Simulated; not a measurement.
# Simulated STM of Pd(111)-(√3×√3)R30°-La surface alloy, part 3 of 3

What would an STM show on Pd(111)-(√3×√3)R30°-La surface alloy at several biases?

Plane-wave DFT, PBE-D3(BJ), built-in PAW (the session's first sound run).

So far, work function, upper face (eV): step 2 (relaxation) 2.45; step 3 (images and spectra) 2.45.

## (4) The same run with other settings

Level of this step: plane-wave DFT, PBE-D3(BJ), built-in PAW; Tersoff-Hamann images.

A run with a changed input: it repeats the earlier run that gave the images with kpoints.mp_grid.grid from [18, 18, 1] to [4, 4, 1]; its output block differs too.

input.yaml reads:

```yaml
crystal:
  lattice:
    - [4.7642575497, 0.0, 0.0]
    - [2.3821287749, 4.1259680682, 0.0]
    - [0.0, 0.0, 25.1256776414]
  atoms:
    - { symbol: Pd, position: [0.0, 0.0, 0.3382993335] }
    - { symbol: Pd, position: [0.3333333333, 0.3333333333, 0.3382993335] }
    - { symbol: Pd, position: [0.6666666667, 0.6666666667, 0.3382993335] }
    - { symbol: Pd, position: [1.7e-09, 0.6666666667, 0.4276856808] }
    - { symbol: Pd, position: [0.3333333317, 1.7e-09, 0.4276856808] }
    - { symbol: Pd, position: [0.6666666667, 0.3333333317, 0.4276856808] }
    - { symbol: Pd, position: [-0.0033892546, 0.336722588, 0.5181560591] }
    - { symbol: Pd, position: [0.336722588, 0.6666666667, 0.5181560591] }
    - { symbol: Pd, position: [0.6666666667, -0.0033892546, 0.5181560591] }
    - { symbol: Pd, position: [0.0, 0.0, 0.606575468] }
    - { symbol: Pd, position: [0.3333333333, 0.3333333333, 0.606575468] }
    - { symbol: La, position: [0.6666666667, 0.6666666667, 0.6357228021] }
kpoints:
  mp_grid: { grid: [4, 4, 1] }
hamiltonian:
  xc: pbe
  dispersion: d3bj
scf:
  occupations: { method: fermi_dirac, width: 0.05 }
  convergence: { dr2_threshold: 1.0e-09 }
  n_extra_bands: 25
efield:
  axis: 3
  dipole_correction: true
  ramp_position: 0.97
  ramp_width: 0.06
output:
  band_densities: [{ e_range: [-0.4, 0] }, { e_range: [0, 0.4] }]
  write_potential: true
  write_density: true
  volumetric_format: npy
```

On the command line:

```console
dft run input.yaml --threads 4 --pin off --max-ram 6144MiB --backend cpu --events-out ev --progress --plain --runs-dir out
```

Numbers of over 12 decimals in the logs are rounded to 6 here.

Output:

```text
[...]
Crystal: 12 atoms, lattice volume = 493.900 Å³
Basis set: ecut = 420 eV, 9497 PW (Γ)
Bands: 130, of which v1, the nominal top of the filled ones, is band 105 counted from 1 (104 counted from 0)
Symmetry: 6 space group operations
[...]
k-points: 4 of 16 (time reversal used)
[...]
SCF iter   1: F=—  HF=-82957.579260 eV  |F-HF|=—  |Δ(HF+E_count)|=         —  Δρ=7.46e-3  dr2=1.72e0  ethr=1.77e-3  p=0.294 e·Å  D=1.08e-1 V/Å  ΔV_dip=-2.71 eV  dr2_dipole=5.29e-2  V_vac-E_F(+/−)=2.32/5.03 eV  ⟨swp⟩=7.2  Hψ=2003  notcnv=0  defer=37
[...]
SCF iter  16: F=-82957.504192 eV  HF=-82957.504192 eV  |F-HF|=3.78e-10  |Δ(HF+E_count)|=  3.93e-10  Δρ=2.15e-7  dr2=4.09e-10  ethr=1.00e-12  p=0.311 e·Å  D=1.14e-1 V/Å  ΔV_dip=-2.86 eV  dr2_dipole=2.06e-12  V_vac-E_F(+/−)=2.43/5.30 eV  ⟨swp⟩=14.0  Hψ=2030  notcnv=0
SCF 1 converged in 16 iterations: F = -82957.504192 eV  dr2 = 4.09e-10
[...]
SCF converged after 16 iterations
Free energy (F): -82957.504192 eV
[...]
Internal energy: -82957.354629 eV  (E = F + TS)
E sigma→0 (E₀):  -82957.429411 eV
Entropy (-TS):   -0.149563 eV (-12.464 meV/atom)
Fermi energy:    5.064963 eV
Dipole field:    D = 0.113992 V/Å  (p = 0.311138 e·Å, saw-weighted, corrected)
Work function:   Φ+ = 2.4337 eV   Φ− = 5.2979 eV
[...]
--- Band table (eV) ---
  k-point 0: bands = [... 101 lower, 4.7434, 4.7725, 4.8408, 4.8408, 4.9546, 4.9546, 6.1030, 6.1972, ... 21 higher]
  k-point 1: bands = [... 101 lower, 4.8348, 4.8727, 4.9098, 5.0495, 5.1976, 5.7080, 6.0401, 6.5012, ... 21 higher]
  k-point 2: bands = [... 101 lower, 4.8407, 4.9096, 4.9827, 5.0849, 5.2072, 5.4641, 5.8430, 6.0940, ... 21 higher]
  k-point 3: bands = [... 101 lower, 4.7803, 4.9808, 5.0192, 5.0366, 5.3904, 5.4218, 5.6951, 5.9975, ... 21 higher]
--- Band densities, each state counted as filled ---
  window                                       electrons  max residual (eV)  cut levels
  e_range: [-0.4, 0]                           10.125000             2.5e-6           0
  e_range: [0, 0.4]                             3.375000             3.1e-6           0
```

Run time: 16 s. Hardware: 4 threads of Arm Neoverse V1, shared host; peak memory 1.2 GiB; 48 s of CPU time.

| quantity | this run | earlier run | difference |
| --- | --- | --- | --- |
| work function, upper face (eV) | 2.434 | 2.451 | -0.017 |
| work function, lower face (eV) | 5.298 | 5.276 | 0.022 |
| dipole along the normal (e·Å) | 0.3111 | 0.3069 | 0.0042 |
| decay constant at -0.4 V (Å⁻¹) | 0.8119 | 0.8169 | -0.0051 |
| corrugation at -0.4 V, setpoint from 2.5 Å (Å) | 0.6149 | 0.7912 | -0.18 |
| decay constant at +0.4 V (Å⁻¹) | 0.8700 | 0.7976 | 0.072 |

What moves beyond 0.01 in its unit (for the dipole 0.5 % and 5e-5 e·Å, for corrugations under 0.1 Å a tenth of their size): corrugation at -0.4 V, setpoint from 2.5 Å (-0.176 Å), decay constant at +0.4 V (+0.0724 Å⁻¹), dipole along the normal (+0.00425 e·Å), work function, lower face (+0.0221 eV) and work function, upper face (-0.017 eV).

The change shows in the results, which are not taken further.

## (5) A changed input

An input spoilt on purpose, to show how the run answers: it repeats the earlier run that gave the images with efield.ramp_position from 0.97 to 0.449, and scf.max_iter set to 60; its output block differs too.

Changes to input.yaml since step 4:

```diff
@@ -19,3 +19,3 @@
 kpoints:
-  mp_grid: { grid: [4, 4, 1] }
+  mp_grid: { grid: [18, 18, 1] }
 hamiltonian:
@@ -27,2 +27,3 @@
   n_extra_bands: 25
+  max_iter: 60
 efield:
@@ -30,3 +31,3 @@
   dipole_correction: true
-  ramp_position: 0.97
+  ramp_position: 0.449
   ramp_width: 0.06
```

Output:

```text
scf.n_extra_bands = 25 over 105 filled bands (N_el = 209.0): the run solves 130 bands
Engine: dft, aarch64-unknown-linux-gnu
Pseudopotentials: kind: paw
Pseudopotential: Pd, paw, valence charge 18, recommended cutoff 420 eV (normal), Pd.paw
Pseudopotential: La, paw, valence charge 11, recommended cutoff 420 eV (normal), La.paw
Functional definition: PBE
  parameter kappa = 0.804
  parameter beta = 0.066725
  exchange = pbe_x(kappa = kappa, mu = beta*pi^2/3)
  correlation = pbe_c(beta = beta)
Crystal: 12 atoms, lattice volume = 493.900 Å³
Basis set: ecut = 420 eV, 9497 PW (Γ)
Bands: 130, of which v1, the nominal top of the filled ones, is band 105 counted from 1 (104 counted from 0)
Symmetry: 6 space group operations
Space group: P31m (ITA 157), of the structure as read, at distance tolerance 7.9e-5 Å
k-points: 37 of 324 (time reversal used)
Non-local potential: Pd, projectors of the file, l = 0: 2, l = 1: 2, l = 2: 2, l = 3: 1
Non-local potential: La, projectors of the file, l = 0: 3, l = 1: 2, l = 2: 2, l = 3: 3
PAW form: soft (Blöchl's): semilocal exchange-correlation on the pseudo side does not see the compensation charge
PAW one-centre angular grid: Pd, 590 points (default); XC on 64 Gauss nodes
PAW one-centre angular grid: La, 590 points (default); XC on 64 Gauss nodes
Initial density: superposition of atomic densities (neutral atoms: chi_scale 0, normalization atom), corrected by the library's trained network
Initial wavefunctions: pseudopotential atomic-orbital guess
Functional: x = pbe(κ = 0.804, μ = 0.219515), c = pbe(β = 0.066725)
Error: efield: ion 6 (Pd) at fractional coordinate 0.5182 along the field axis lies inside the sawtooth ramp with 2 of the planes that the density is read on at each end, [0.4379, 0.5201] — the ramp must sit in vacuum (an ion there feels the fictitious reversed slope); set or move the ramp (efield.ramp_position / ramp_width) or move the geometry
```

Wall time 0.69 s (4 threads); peak memory 1.1 GiB.

The program refused the input before any cycle.

The program's message: “Error: efield: ion 6 (Pd) at fractional coordinate 0.5182 along the field axis lies inside the sawtooth ramp with 2 of the planes that the density is read on at each end, [0.4379, 0.5201] — the ramp m …”

The fault put into the input: the ramp among the atoms.

## (6) Outcome

| Property | Result |
| --- | --- |
| work function | 2.45 eV |
| filled states, sample bias -0.05 V, setpoint the mean density at 2.5 Å | corrugation 1.2 Å, highest over Pd |
| filled states, sample bias -0.05 V, setpoint the mean density at 4 Å | corrugation 0.24 Å, highest over Pd |
| filled states, sample bias -0.4 V, setpoint the mean density at 2.5 Å | corrugation 0.79 Å, highest over Pd |
| filled states, sample bias -0.4 V, setpoint the mean density at 4 Å | corrugation 0.18 Å, highest over Pd |
| filled states, sample bias -1.2 V, setpoint the mean density at 2.5 Å | corrugation 0.78 Å, highest over Pd |
| filled states, sample bias -1.2 V, setpoint the mean density at 4 Å | corrugation 0.17 Å, highest over Pd |
| empty states, sample bias +0.05 V, setpoint the mean density at 2.5 Å | corrugation 0.51 Å, highest over Pd |
| empty states, sample bias +0.05 V, setpoint the mean density at 4 Å | corrugation 0.13 Å, highest over Pd |
| empty states, sample bias +0.4 V, setpoint the mean density at 2.5 Å | corrugation 0.56 Å, highest over Pd |
| empty states, sample bias +0.4 V, setpoint the mean density at 4 Å | corrugation 0.15 Å, highest over Pd |
| empty states, sample bias +1.2 V, setpoint the mean density at 2.5 Å | corrugation 0.20 Å, highest over Pd |
| empty states, sample bias +1.2 V, setpoint the mean density at 4 Å | corrugation 0.078 Å, highest over Pd |

What this shows: The bright spots lie over Pd in the filled states and over Pd in the empty states, with corrugations from 0.078 to 1.2 Å. Between 3 and 5 Å the density falls as exp(−2κz) with κ from 0.55 to 0.87 Å⁻¹, so the current drops by a factor of 3.0 to 5.7 per ångström. Windows of 0.1 eV or less hold few states of the mesh, so their images are sensitive to sampling. The Tersoff-Hamann model takes an s-wave tip and leaves out forces between tip and sample. Images nearer than 3 Å are at the edge of what it can describe. The in-plane cell was held at the value typed in, not relaxed. Spin-orbit coupling is left out, which matters for the bands of elements this heavy.

[Logs are printed without paths, hosts, clocks, repeated set-up lines and the standing remarks that a program may print on its own settings, such as how far it seeks lower states.]

[Hosts, paths, dates, database ids (printed as entryN), source tags and the programs' standing remarks are cut or masked in the printed files.]
